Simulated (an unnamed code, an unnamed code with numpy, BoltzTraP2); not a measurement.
# Rb3SF (invented, antiperovskite type): deformation potentials from strained cells, part 2 of 2

Aim: how do the band edges of Rb3SF (invented, antiperovskite type) move and split under small strains? The cell was relaxed beforehand at this level; its volume lies 18.6 % under that of the starting entry.

unnamed code; DFT PBE, scalar-relativistic, plane waves, PAW.

So far. Step 6 (Strained cell: along z, +0.5 %): At this level the gap is 1.47 eV on the k-mesh of the self-consistent run, which can miss the band edges. Step 7 (Strained cell: along z, -0.5 %): The run ends at a pressure of 0.05 GPa.

## 8. Strained cell: shear along [111], +0.5 %

A shear along [111] gives the trigonal potential and C44.

The cell differs from the one that the last finished run ended in (c 6.243 → 6.275 Å, α 90.0 → 89.4°, β 90.0 → 89.4°, γ 90.0 → 89.4°).

File input.yaml:

```yaml
crystal:
  lattice:
    - [6.2745637537, 0.0313728188, 0.0313728188]
    - [0.0313728188, 6.2745637537, 0.0313728188]
    - [0.0313728188, 0.0313728188, 6.2745637537]
  atoms:
    - { symbol: F, position: [0.0, 0.0, 0.0] }
    - { symbol: S, position: [0.5, 0.5, 0.5] }
    - { symbol: Rb, position: [0.5, 0.5, 0.0] }
    - { symbol: Rb, position: [0.5, 0.0, 0.5] }
    - { symbol: Rb, position: [0.0, 0.5, 0.5] }
kpoints:
  mp_grid: { grid: [4, 4, 4] }
hamiltonian:
  xc: pbe
scf:
  occupations: { method: gaussian, width: 0.01 }
  n_extra_bands: 9
output:
  forces: true
  stress: true
  eigenvalues: true
  eigenstates: { kpoints: [[0.0, 0.0, 0.0], [0.0, 0.0, 0.0]] }
  write_potential: true
  volumetric_format: npy
```

Run with:

```
dft run input.yaml --threads 4 --pin off --max-ram 9216MiB --backend cpu --events-out ev --progress --plain --runs-dir out
```

Numbers of over 12 decimals in the logs are rounded to 6 here.

Output:

```text
[...]
Crystal: 5 atoms, lattice volume = 247.012 Å³
Basis set: ecut = 420 eV, 4849 PW (Γ), exchange–correlation on 90×90×90 points (8 copies of the dense FFT grid, shifted against one another)
Bands: 29, of which v1, the nominal top of the filled ones, is band 20 counted from 1 (19 counted from 0)
Symmetry: 12 space group operations
[...]
k-points: 13 of 64
[...]
k-point 0: bands = [... 16 lower, 0.2902, 1.2105, 1.2107, 1.2107, 2.6801, 4.9876, 4.9876, 5.4883, ... 5 higher]
  k-point 1: bands = [... 16 lower, 0.2884, 0.7648, 1.1696, 1.1697, 3.0815, 4.8086, 5.3230, 5.6162, ... 5 higher]
  k-point 2: bands = [... 16 lower, 0.2868, 0.3897, 1.1303, 1.1305, 3.8727, 4.0660, 5.7483, 5.8574, ... 5 higher]
  k-point 12: bands = [... 16 lower, 0.2644, 0.2718, 0.2725, 0.2725, 5.0802, 5.5881, 5.6870, 5.6870, ... 5 higher]
[key lines of the parts left out:]
SCF converged after 7 iterations
Free energy (F): -11516.088439 eV
Fermi energy:    1.945420 eV
P = ⅓ Tr σ = -0.0008 GPa (-0.008 kbar)
```

It took 1.8 s on 4 threads of Arm Neoverse V2, shared host; peak memory 0.54 GiB; 6.3 s of CPU time.

From the run's Fermi level; bands 1 to 20 are filled. Levels at the listed points:

```csv
k1,k2,k3,band 18 (eV),band 19 (eV),band 20 (eV),band 21 (eV),band 22 (eV),band 23 (eV)
0,0,0,-0.735,-0.7347,-0.7347,0.7346,3.042,3.042
0,0,0,-0.735,-0.7347,-0.7347,0.7346,3.042,3.042
```

The run ends at a pressure of 0.00 GPa.

## 9. Strained cell: shear along [111], -0.5 %

The same strain reversed: the difference of the two runs gives the linear term.

The cell differs from the one that the last finished run ended in (α 89.4 → 90.6°, β 89.4 → 90.6°, γ 89.4 → 90.6°).

input.yaml, as its differences from that of step 8:

```diff
@@ -2,5 +2,5 @@
   lattice:
-    - [6.2745637537, 0.0313728188, 0.0313728188]
-    - [0.0313728188, 6.2745637537, 0.0313728188]
-    - [0.0313728188, 0.0313728188, 6.2745637537]
+    - [6.2745637537, -0.0313728188, -0.0313728188]
+    - [-0.0313728188, 6.2745637537, -0.0313728188]
+    - [-0.0313728188, -0.0313728188, 6.2745637537]
   atoms:
```

Output:

```text
[...]
Crystal: 5 atoms, lattice volume = 247.012 Å³
Basis set: ecut = 420 eV, 4871 PW (Γ), exchange–correlation on 90×90×90 points (8 copies of the dense FFT grid, shifted against one another)
Bands: 29, of which v1, the nominal top of the filled ones, is band 20 counted from 1 (19 counted from 0)
Symmetry: 12 space group operations
[...]
k-points: 13 of 64
[...]
k-point 0: bands = [... 16 lower, 0.2899, 1.2104, 1.2104, 1.2111, 2.6801, 4.9876, 4.9876, 5.5030, ... 5 higher]
  k-point 1: bands = [... 16 lower, 0.2883, 0.7648, 1.1696, 1.1698, 3.0815, 4.8086, 5.3230, 5.6179, ... 5 higher]
  k-point 2: bands = [... 16 lower, 0.2869, 0.3897, 1.1304, 1.1304, 3.8727, 4.0660, 5.7487, 5.8548, ... 5 higher]
  k-point 12: bands = [... 16 lower, 0.2720, 0.2720, 0.2723, 0.2731, 5.0803, 5.6206, 5.6206, 5.7210, ... 5 higher]
[key lines of the parts left out:]
SCF converged after 7 iterations
Free energy (F): -11516.088392 eV
Fermi energy:    1.945566 eV
P = ⅓ Tr σ = -0.0008 GPa (-0.008 kbar)
```

It took 1.8 s on 4 threads; peak memory 0.54 GiB.

From the run's Fermi level; bands 1 to 20 are filled. Levels at the listed points:

```csv
k1,k2,k3,band 18 (eV),band 19 (eV),band 20 (eV),band 21 (eV),band 22 (eV),band 23 (eV)
0,0,0,-0.7351,-0.7351,-0.7345,0.7345,3.042,3.042
0,0,0,-0.7351,-0.7351,-0.7345,0.7345,3.042,3.042
```

The run ends at a pressure of 0.00 GPa.

## 10. Deformation potentials

Levels of different cells share no zero. Differences between bands need none; single edges are taken against the potential at the nuclei and a deep semicore band.

This step: DFT PBE, scalar-relativistic, plane waves, PAW (unnamed code with numpy post-processing).

Numbers from this step:

```yaml
bulk_modulus: 10.5 GPa
conduction_volume_potential: 1.275 eV, from the deepest semicore band
valence_volume_potential: 0.839 eV, from the deepest semicore band
c11: 28.8 GPa
c12: 1.3 GPa
c44: 2.3 GPa
shear_deformation_potential_b: -1.376 eV (Bir-Pikus, valence band at Γ)
shear_deformation_potential_d: -0.017 eV (Bir-Pikus, valence band at Γ)
effective_acoustic_potentials: 1.28, 2.47 eV, electrons and holes, as the scattering model takes them: the volume part, with a shear part where a uniaxial potential or b and d were obtained; below cubic symmetry the r.m.s. over the strain directions that were run, each counted once
volume_deformation_potential_of_the_gap: 0.436 eV, dE_gap/dlnV
pressure_coefficient_of_the_gap: -41.5 meV/GPa
```

Central differences at +-0.005; hydro per unit volume strain; trig: xy = yz = xz; mean over a degenerate set; potential at the nuclei: smooth potential under a Gaussian of 0.2 Å, mean over atoms; neither reference gives absolute potentials. Deformation, by row:

```csv
strain,band,point,kx (Å⁻¹),ky (Å⁻¹),kz (Å⁻¹),"dE/d(strain), from the electrostatic potential at the nuclei (eV)",the same from the deepest semicore band (eV),lowest branch less the mean (eV),highest branch less the mean (eV)
hydro,conduction,Γ,0,0,0,0.543,1.275,-,-
hydro,valence,Γ,0,0,0,0.108,0.839,0,0
zz,conduction,Γ,0,0,0,0.544,1.781,-,-
zz,valence,Γ,0,0,0,0.109,1.346,-2.752,1.376
trig,conduction,Γ,0,0,0,0.001,0.005,-,-
trig,valence,Γ,0,0,0,-0.001,0.003,-0.06,0.03
```

One per cent more volume, by uniform scaling, moves the gap of 1.47 eV by +4 meV.

## 11. Results

* bulk modulus: 10.5 GPa
* conduction volume potential: 1.275 eV, from the deepest semicore band
* valence volume potential: 0.839 eV, from the deepest semicore band
* C11: 28.8 GPa
* C12: 1.3 GPa
* C44: 2.3 GPa
* shear deformation potential b: -1.376 eV (Bir-Pikus, valence band at Γ)
* shear deformation potential d: -0.017 eV (Bir-Pikus, valence band at Γ)
* effective acoustic potentials: 1.28, 2.47 eV, electrons and holes, as the scattering model takes them: the volume part, with a shear part where a uniaxial potential or b and d were obtained; below cubic symmetry the r.m.s. over the strain directions that were run, each counted once
* volume deformation potential of the gap: 0.436 eV, dE_gap/dlnV
* pressure coefficient of the gap: -41.5 meV/GPa

What this shows: The gap changes by 0.44 eV per unit of uniform volume strain, and by -42 meV per GPa of hydrostatic pressure. Uniform shrinking of the cell narrows the gap. Differences between bands need no reference. Shifts of a single edge depend on the reference, and neither one used here is absolute. Spin–orbit coupling is left out, which can shift and split bands of the heavier elements. The structure was built on a prototype and is not known to exist; its stability against other structures was not tested. A zone-centre mode is imaginary: this structure is unstable and would distort. Heavy hole masses rest on level differences of a few meV, which the changing plane-wave count disturbs at this cutoff; they can be off by a quarter.

[Launcher and loader lines and one remark on files are left out of these logs.]

[Logs are printed without paths, hosts, clocks, repeated set-up lines and the standing remarks that a program may print on its own settings, such as how far it seeks lower states.]

[Hosts, paths, dates, database ids (printed as entryN), source tags and the programs' standing remarks are cut or masked in the printed files.]
